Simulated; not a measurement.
# A thicker film of CdS (110) from two thinner ones

In a field along its normal an insulating film takes a dipole p. Written as a length, p/(ε₀AE), it should grow by 1 − 1/ε for each ångström added.

**Method.** Plane waves with PAW datasets (the program's set soft_2), PBEsol; zincblende films relaxed at a bulk in-plane lattice constant near the measured one, then held in weak fields of both signs with a dipole correction (A is the cell's area, E the outer field).

| run | distance between the outer atoms (Å) | p/(ε₀AE) (Å) |
| --- | --- | --- |
| 5 units | 8.545 | 8.915 |
| 8 units | 14.748 | 14.125 |
| 12 units | 22.989 | ? |

Q: Estimate the withheld value from the rows shown.

Two rows fix a line: slope = (14.125 − 8.915) / (14.748 − 8.545) = 0.8399, intercept 1.7381. That slope means ε = 1/(1 − 0.8399) = 6.25. At 22.989 it gives 0.8399 × 22.989 + 1.7381 = 21.047 Å, beyond the rows fitted. Rounding of the rows alone allows about ±0.003 Å there; two rows can't show whether the line holds.

The run itself gives 21.096 Å: a miss of +0.049 Å, or 0.2 % of the value. The length is met to within 1 %, though ε is more sensitive than the length: the two thickest films give ε = 6.49.

Caveats: This is the electronic response alone. A unit is one step of the cut along the normal (a plane, a pair of planes or a cell), and the layers relax along it, away from their bulk spacing where the functional's lattice constant differs from the one held.

Measured cost of this study's runs, whether or not they are used above (PBEsol, CdS, k-mesh 6×6×1, cutoff 420 eV), all on 4 threads of Arm Neoverse V1, shared host:

| run | atoms | runs | wall time |
| --- | --- | --- | --- |
| relaxation of atoms | 10 | 3 | 71 s to 1.9 min each |
| SCF | 10 | 3 | 30 to 33 s each |
| relaxation of atoms | 16 | 1 | 5.2 min |
| SCF | 16 | 3 | 79 to 91 s each |
| relaxation of atoms | 24 | 3 | 6.6 to 11 min each |
| SCF and DOS | 24 | 1 | 2.8 min |
| SCF | 24 | 2 | 3.1 min each |
